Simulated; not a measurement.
# Amorphous B2O3: valence band and core levels, part 2 of 7

Wanted: XPS lines and valence band of amorphous B2O3, from a random start taken through short hot and cool dynamics.

DFT, PBEsol, plane-wave PAW, scalar-relativistic; PAW set soft_1.

So far: Starting point; Relaxation.

### Step 3. Dynamics at 2600 K

A short run with the thermostat set to 2600 K, starting from rest and too brief to equilibrate, lets the random network rearrange; the cutoff and mesh are cut down, since only a plausible structure is wanted. It starts from the last accepted geometry of the run before, which hadn't met its force target.

File input.yaml:

```yaml
crystal:
  lattice:
    - [7.5910226672, 0.0, 0.0]
    - [0.0, 7.5910226672, 0.0]
    - [0.0, 0.0, 7.5910226672]
  atoms:
    - { symbol: B, position: [0.78253699, 0.9168542, 0.42953685] }
    - { symbol: B, position: [0.36225396, 0.12708683, 0.32774991] }
    - { symbol: B, position: [0.27260793, 0.08794322, 0.01206794] }
    - { symbol: B, position: [0.9941426, 0.71857907, 0.17169123] }
    - { symbol: B, position: [0.87254449, 0.45099404, 0.54437026] }
    - { symbol: B, position: [0.83320829, 0.10002658, 0.55366664] }
    - { symbol: B, position: [0.62439189, 0.77620148, 0.25846873] }
    - { symbol: B, position: [0.85559104, 0.89394385, 0.20221663] }
    - { symbol: B, position: [0.82766292, 0.22373059, 0.26773244] }
    - { symbol: B, position: [0.70339995, 0.28236051, 0.75758146] }
    - { symbol: B, position: [0.40426042, 0.36850028, 0.91431949] }
    - { symbol: B, position: [0.55390534, 0.39570544, 0.31128599] }
    - { symbol: B, position: [0.42560049, 0.97033052, 0.48185681] }
    - { symbol: B, position: [0.2557932, 0.84771187, 0.76112156] }
    - { symbol: O, position: [0.69121517, 0.31973966, 0.21068373] }
    - { symbol: O, position: [0.82033809, 0.76430848, 0.77326472] }
    - { symbol: O, position: [0.77269773, 0.12714427, 0.71661135] }
    - { symbol: O, position: [0.59593644, 0.88607495, 0.41989099] }
    - { symbol: O, position: [0.68525036, 0.8500931, 1.11075508] }
    - { symbol: O, position: [0.28370038, 1.04483695, 0.19068524] }
    - { symbol: O, position: [0.88043249, 0.25735386, 0.4527855] }
    - { symbol: O, position: [-0.04236412, 0.81062714, 0.83644711] }
    - { symbol: O, position: [0.06401562, 0.58310378, 0.11936415] }
    - { symbol: O, position: [-0.10257287, 0.08213399, 0.18662453] }
    - { symbol: O, position: [0.27416464, 0.94215066, 0.90828065] }
    - { symbol: O, position: [0.5373168, 0.270279, 0.82238116] }
    - { symbol: O, position: [0.79888169, 0.4296757, 0.70926425] }
    - { symbol: O, position: [0.35627439, 0.88406415, 0.61296392] }
    - { symbol: O, position: [0.26163076, 0.25544727, -0.04856144] }
    - { symbol: O, position: [0.12938072, 0.71924565, 0.74045702] }
    - { symbol: O, position: [0.40109523, 0.30147809, 0.32216397] }
    - { symbol: O, position: [0.55362264, 0.6064694, 0.27682765] }
    - { symbol: O, position: [0.42573671, 0.53346541, -0.04308813] }
    - { symbol: O, position: [-0.0666042, 0.58518044, 0.46112232] }
    - { symbol: O, position: [0.58111854, 0.52264868, 0.45322589] }
kpoints:
  mp_grid: { grid: [1, 1, 1] }
scf:
  occupations: { method: fermi_dirac, width: 0.1 }
  n_extra_bands: 23
hamiltonian:
  xc: pbesol
  pseudopotentials: { kind: paw, paw: { folder: soft_1 }, xc_functional: pbe }
output:
  forces: true
basis:
  ecutwfc: 320
md:
  timestep: 1.5
  n_steps: 495
  ensemble: nvt_langevin
  temperature: 2600
  seed: 1
```

Command:

```sh
$ dft run input.yaml --threads 8 --pin off --max-ram 23552MiB --backend cpu --events-out ev --progress --plain --runs-dir out
```

Numbers of over 12 decimals in the logs are rounded to 6 here.

Output:

```text
Warning: md: disabling space-group detection — thermal motion breaks the input geometry's symmetry, so no spatial operation reduces the k-mesh or symmetrises the density; time reversal is kept, so that k and −k are solved as one point where they differ and the mesh holds both, and exact exchange and, on two spinor components, a DFT+U term hold to it where the run has them: on two components no moment then forms, and  [...]
[...]
Crystal: 35 atoms, lattice volume = 437.422 Å³
Basis set: ecut = 320 eV, 5695 PW (Γ), exchange–correlation on 90×90×90 points (8 copies of the dense FFT grid, shifted against one another)
Bands: 107, of which v1, the nominal top of the filled ones, is band 84 counted from 1 (83 counted from 0)
Symmetry: 1 space group operations
k-points: 1
[...]
SCF iter   1: F=—  HF=-13932.955833 eV  |F-HF|=—  |Δ(HF+E_count)|=         —  Δρ=1.31e-1  dr2=1.13e2  ethr=3.10e-3  ⟨swp⟩=6.0  Hψ=470  notcnv=0  defer=3
[...]
SCF iter  24: F=-13909.084804 eV  HF=-13909.084804 eV  |F-HF|=1.49e-8  |Δ(HF+E_count)|=   1.92e-8  Δρ=2.56e-6  dr2=2.59e-8  ethr=2.08e-11  ⟨swp⟩=3.0  Hψ=377  notcnv=0
SCF 1 converged in 24 iterations: F = -13909.084804 eV  dr2 = 2.59e-8
[...]
md step     0: t =     0.00 fs  T =     0.0 K  F+E_penalty+E_count = -13909.08480379 eV  E_kin = 0.000000 eV  (24 SCF iters)
[...]
SCF iter  14: F=-13909.111691 eV  HF=-13909.111691 eV  |F-HF|=1.22e-8  |Δ(HF+E_count)|=  7.33e-10  Δρ=2.07e-6  dr2=1.80e-8  ethr=2.08e-11  ⟨swp⟩=4.0  Hψ=333  notcnv=0
SCF 2 converged in 14 iterations: F = -13909.111691 eV  dr2 = 1.80e-8
md step     1: t =     1.50 fs  T =    83.3 K  F+E_penalty+E_count = -13909.11169055 eV  E_kin = 0.376823 eV  (14 SCF iters)
[...]
SCF iter  16: F=-13909.150813 eV  HF=-13909.150813 eV  |F-HF|=4.35e-9  |Δ(HF+E_count)|=   6.98e-9  Δρ=1.66e-6  dr2=1.19e-8  ethr=2.08e-11  ⟨swp⟩=4.0  Hψ=329  notcnv=0
SCF 3 converged in 16 iterations: F = -13909.150813 eV  dr2 = 1.19e-8
md step     2: t =     3.00 fs  T =   182.8 K  F+E_penalty+E_count = -13909.15081255 eV  E_kin = 0.826819 eV  (16 SCF iters)
[... from here on, the SCF cycles and remarks between the steps are left out ...]
md step     3: t =     4.50 fs  T =   259.3 K  F+E_penalty+E_count = -13909.14984924 eV  E_kin = 1.173275 eV  (16 SCF iters)
md step     4: t =     6.00 fs  T =   321.3 K  F+E_penalty+E_count = -13909.10411198 eV  E_kin = 1.453609 eV  (16 SCF iters)
md step     5: t =     7.50 fs  T =   294.7 K  F+E_penalty+E_count = -13909.03099552 eV  E_kin = 1.333454 eV  (15 SCF iters)
md step     6: t =     9.00 fs  T =   382.4 K  F+E_penalty+E_count = -13908.94537708 eV  E_kin = 1.730216 eV  (14 SCF iters)
md step     7: t =    10.50 fs  T =   442.1 K  F+E_penalty+E_count = -13908.82808080 eV  E_kin = 1.999933 eV  (15 SCF iters)
md step     8: t =    12.00 fs  T =   455.9 K  F+E_penalty+E_count = -13908.67073427 eV  E_kin = 2.062359 eV  (14 SCF iters)
md step     9: t =    13.50 fs  T =   458.2 K  F+E_penalty+E_count = -13908.47621362 eV  E_kin = 2.072828 eV  (15 SCF iters)
md step    10: t =    15.00 fs  T =   395.1 K  F+E_penalty+E_count = -13908.30665701 eV  E_kin = 1.787254 eV  (18 SCF iters)
md step    11: t =    16.50 fs  T =   430.5 K  F+E_penalty+E_count = -13908.24189071 eV  E_kin = 1.947838 eV  (15 SCF iters)
md step    12: t =    18.00 fs  T =   525.0 K  F+E_penalty+E_count = -13908.29161676 eV  E_kin = 2.375170 eV  (13 SCF iters)
md step    13: t =    19.50 fs  T =   581.0 K  F+E_penalty+E_count = -13908.38338610 eV  E_kin = 2.628715 eV  (15 SCF iters)
md step    14: t =    21.00 fs  T =   660.5 K  F+E_penalty+E_count = -13908.39705005 eV  E_kin = 2.987994 eV  (12 SCF iters)
md step    15: t =    22.50 fs  T =   673.4 K  F+E_penalty+E_count = -13908.29311993 eV  E_kin = 3.046348 eV  (15 SCF iters)
md step    16: t =    24.00 fs  T =   677.1 K  F+E_penalty+E_count = -13908.08500510 eV  E_kin = 3.063416 eV  (11 SCF iters)
md step    17: t =    25.50 fs  T =   676.2 K  F+E_penalty+E_count = -13907.87008413 eV  E_kin = 3.059172 eV  (13 SCF iters)
md step    18: t =    27.00 fs  T =   745.9 K  F+E_penalty+E_count = -13907.75722909 eV  E_kin = 3.374624 eV  (15 SCF iters)
md step    19: t =    28.50 fs  T =   751.8 K  F+E_penalty+E_count = -13907.71344286 eV  E_kin = 3.401177 eV  (13 SCF iters)
md step    20: t =    30.00 fs  T =   778.6 K  F+E_penalty+E_count = -13907.63994255 eV  E_kin = 3.522613 eV  (16 SCF iters)
md step    21: t =    31.50 fs  T =   799.8 K  F+E_penalty+E_count = -13907.46269441 eV  E_kin = 3.618540 eV  (13 SCF iters)
md step    22: t =    33.00 fs  T =   737.3 K  F+E_penalty+E_count = -13907.21472294 eV  E_kin = 3.335756 eV  (14 SCF iters)
md step    23: t =    34.50 fs  T =   788.2 K  F+E_penalty+E_count = -13906.98782425 eV  E_kin = 3.566056 eV  (13 SCF iters)
md step    24: t =    36.00 fs  T =   795.7 K  F+E_penalty+E_count = -13906.83383904 eV  E_kin = 3.599732 eV  (13 SCF iters)
md step    25: t =    37.50 fs  T =   816.2 K  F+E_penalty+E_count = -13906.79828028 eV  E_kin = 3.692677 eV  (14 SCF iters)
md step    26: t =    39.00 fs  T =   928.4 K  F+E_penalty+E_count = -13906.84773655 eV  E_kin = 4.200287 eV  (13 SCF iters)
md step    27: t =    40.50 fs  T =   894.0 K  F+E_penalty+E_count = -13906.84302992 eV  E_kin = 4.044647 eV  (14 SCF iters)
md step    28: t =    42.00 fs  T =   835.1 K  F+E_penalty+E_count = -13906.70543855 eV  E_kin = 3.778094 eV  (13 SCF iters)
md step    29: t =    43.50 fs  T =   831.4 K  F+E_penalty+E_count = -13906.50825761 eV  E_kin = 3.761130 eV  (14 SCF iters)
md step    30: t =    45.00 fs  T =   902.1 K  F+E_penalty+E_count = -13906.35569331 eV  E_kin = 4.081102 eV  (17 SCF iters)
md step    31: t =    46.50 fs  T =   848.4 K  F+E_penalty+E_count = -13906.31861080 eV  E_kin = 3.838097 eV  (13 SCF iters)
md step    32: t =    48.00 fs  T =  1009.4 K  F+E_penalty+E_count = -13906.41048631 eV  E_kin = 4.566410 eV  (14 SCF iters)
md step    33: t =    49.50 fs  T =  1074.9 K  F+E_penalty+E_count = -13906.51356935 eV  E_kin = 4.862873 eV  (13 SCF iters)
md step    34: t =    51.00 fs  T =  1037.9 K  F+E_penalty+E_count = -13906.52467702 eV  E_kin = 4.695532 eV  (12 SCF iters)
md step    35: t =    52.50 fs  T =  1063.1 K  F+E_penalty+E_count = -13906.47723130 eV  E_kin = 4.809786 eV  (15 SCF iters)
md step    36: t =    54.00 fs  T =  1066.9 K  F+E_penalty+E_count = -13906.40910089 eV  E_kin = 4.826828 eV  (13 SCF iters)
md step    37: t =    55.50 fs  T =  1119.0 K  F+E_penalty+E_count = -13906.29433943 eV  E_kin = 5.062270 eV  (12 SCF iters)
md step    38: t =    57.00 fs  T =  1106.7 K  F+E_penalty+E_count = -13906.15692909 eV  E_kin = 5.007045 eV  (12 SCF iters)
md step    39: t =    58.50 fs  T =  1073.5 K  F+E_penalty+E_count = -13906.09114036 eV  E_kin = 4.856575 eV  (11 SCF iters)
md step    40: t =    60.00 fs  T =  1078.7 K  F+E_penalty+E_count = -13906.07321162 eV  E_kin = 4.880117 eV  (13 SCF iters)
md step    41: t =    61.50 fs  T =   988.2 K  F+E_penalty+E_count = -13906.05093912 eV  E_kin = 4.470588 eV  (11 SCF iters)
md step    42: t =    63.00 fs  T =  1006.2 K  F+E_penalty+E_count = -13906.03495146 eV  E_kin = 4.552065 eV  (11 SCF iters)
md step    43: t =    64.50 fs  T =  1076.2 K  F+E_penalty+E_count = -13905.98118372 eV  E_kin = 4.869032 eV  (11 SCF iters)
SCF iter   1: F=—  HF=-13905.967183 eV  |F-HF|=—  |Δ(HF+E_count)|=         —  Δρ=2.01e-3  dr2=2.10e-2  ethr=9.42e-5  ⟨swp⟩=4.0  Hψ=269  notcnv=0  defer=9
[...]
SCF iter  11: F=-13905.963455 eV  HF=-13905.963455 eV  |F-HF|=2.43e-9  |Δ(HF+E_count)|=   6.37e-9  Δρ=1.77e-6  dr2=9.40e-9  ethr=2.08e-11  ⟨swp⟩=4.0  Hψ=337  notcnv=0
SCF 45 converged in 11 iterations: F = -13905.963455 eV  dr2 = 9.40e-9
md step    44: t =    66.00 fs  T =  1185.7 K  F+E_penalty+E_count = -13905.96345538 eV  E_kin = 5.364364 eV  (11 SCF iters)
SCF iter   1: F=—  HF=-13906.099565 eV  |F-HF|=—  |Δ(HF+E_count)|=         —  Δρ=2.31e-3  dr2=3.30e-2  ethr=1.25e-4  ⟨swp⟩=4.0  Hψ=259  notcnv=0  defer=10
[...]
SCF iter   8: F=—  HF=-13906.095606 eV  |F-HF|=—  |Δ(HF+E_count)|=   2.24e-7  Δρ=1.50e-5  dr2=8.74e-7  ethr=2.68e-9  ⟨swp⟩=2.0  Hψ=154  n
```

The job ended after 5.7 min (8 threads of Arm Neoverse V2, shared host; peak memory 0.42 GiB; 37 min of CPU time).

The column dr2 measures how far the density is from self-consistency, as an energy; F and HF (Harris–Foulkes) agree once it is small.

The trajectory, sampled:

```tsv
time (fs)	T (K)	potential (meV/atom)
0.0	0	0.0
49.5	1075	73.5
99.0	2234	42.9
148.5	2208	82.9
198.0	2320	78.4
247.5	2658	103.1
297.0	2922	38.6
346.5	2552	-42.7
396.0	2538	-125.2
445.5	3108	-243.5
495.0	2942	-217.9
544.5	2464	-115.5
594.0	3495	-323.7
643.5	2806	-255.2
693.0	2995	-361.5
742.5	2531	-422.2
```

Mean square displacement at the end: B 2.3 Å², O 3.3 Å².

Positions (Å) and forces (eV/Å) at 742.5 fs:

```xyz
35
Lattice="7.591 0.000 0.000 0.000 7.591 0.000 0.000 0.000 7.591" Properties=species:S:1:pos:R:3:forces:R:3 pbc="T T T"
B     6.565    6.625    3.819   -0.410    2.175    3.070
B     1.664    1.780    2.175    1.811   -0.765   -3.927
B     1.740    2.338   -0.515   -2.234   -4.427   -2.564
B     6.343    4.894    2.505   -2.842   -1.845   -0.254
B     4.750    5.616    6.766   -2.444   -2.199   -3.018
B     6.409    1.455    4.575   -0.412    2.714   -0.099
B     4.203    6.331    3.227    0.969   -0.954   -1.257
B     4.719    7.347    0.730    0.731   -0.540   -0.074
B     5.041    1.885    2.136   -0.581    3.665    0.575
B     5.407    3.440    6.154    1.387   -8.464   -3.430
B     3.075    3.315    5.562    1.934    1.145   -3.596
B     4.045    3.733    3.144    3.899    5.716    5.081
B     2.691    6.052    5.106    0.450   -0.734   -3.410
B     0.997    7.720    5.392   -0.488    0.646    2.219
O     4.238    3.192    2.089    1.227   -8.859   -8.935
O     4.061    6.516    9.197    1.522    0.351    2.122
O     6.325    2.362    5.717    0.306   -1.327   -3.040
O     2.954    6.025    3.649    0.832    0.997    2.728
O     7.244    5.658   10.829    0.501    2.237    1.006
O     1.934    9.844    0.779   -1.093   -0.625    6.230
O     5.964    1.794    3.124    1.279   -1.088    4.104
O    -2.401    6.815    6.980   -0.934    3.535    4.326
O    -1.287    4.548    1.299    1.155   -0.255   -0.167
O    -2.588    1.064    1.107   -0.371   -1.524   -2.029
O     1.298    8.668    6.362    0.355   -0.687   -0.178
O     4.192    3.019    6.177   -2.847   -3.352    2.108
O     5.577    4.559    6.573    2.714    8.494    2.175
O     1.467    6.422    5.367   -4.049    3.630   -0.287
O     1.878    3.232   -1.484   -0.959    1.700    0.218
O    -0.259    7.885    4.655   -1.396   -0.107   -0.972
O     1.720    0.989    3.146   -0.349    2.221   -1.666
O     5.131    4.648    3.472    0.486    2.460   -0.990
O     3.219    5.506   -1.433    6.134   -1.200    3.041
O    -2.329    6.974    4.241   -0.166   -0.994   -3.857
O     3.407    3.434    4.173   -6.117   -1.739    4.747
```

From the last frames. Table of pair distribution g(r) by r; read off at these points:

```tsv
r (Å)	O–O	O–B	B–B
0.03	0	0	0
0.17	0	0	0
0.30	0	0	0
0.43	0	0	0
0.63	0	0	0
0.76	0	0	0
0.90	0	0	0
1.03	0	0	0
1.16	0	0	0
1.30	0	5.98	0
1.43	0	8.30	0
1.56	0	2.83	0
1.76	0	0.0719	0
1.89	0	0.0622	0
2.03	0	0.0543	0
2.16	0.892	0.0478	0.717
2.29	1.98	0.0424	1.02
2.42	2.98	0.341	2.05
2.49	3.45	0.323	1.94
2.56	2.18	0.273	3.37
2.76	0.860	0.645	1.94
2.89	1.03	1.15	0.400
3.02	0.260	1.22	0.0732
3.16	0.567	1.32	0.336
3.29	0.962	1.34	0.680
3.35	1.29	1.05	0.832
3.42	1.09	0.952	1.03
3.55	0.376	1.25	0.265
3.75	0.907	1.22	0.949
3.89	0.885	0.959	1.02
4.02	0.920	0.566	1.20
4.15	1.33	0.569	1.12
4.28	1.02	0.995	1.27
4.42	1.00	0.765	0.994
4.48	1.34	0.754	0.998
4.55	1.25	0.775	1.23
4.68	0.989	0.925	0.549
4.88	0.897	0.841	0.926
5.01	0.957	1.25	0.930
5.15	0.897	1.09	0.479
5.28	0.959	1.01	1.46
```

Beyond half the shortest lattice vector, 3.8 Å, g(r) counts periodic images.

Numbers from this step:

```
free energy             : -13923.8611 eV
energy at zero smearing : -13923.8610 eV
Fermi energy            : 3.268 eV
gap by band count       : 1.962 eV
symmetry operations     : 1
```

[end of part 2 of 7]

[Logs are printed without paths, hosts, clocks, repeated set-up lines and the standing remarks that a program may print on its own settings, such as how far it seeks lower states.]

[Hosts, paths, dates, database ids (printed as entryN), source tags and the programs' standing remarks are cut or masked in the printed files.]

[Maps of the electrostatic potential energy from the program leave out the sawtooth potential of an applied field or a dipole correction, so their vacuum need not be flat; work functions include it.]
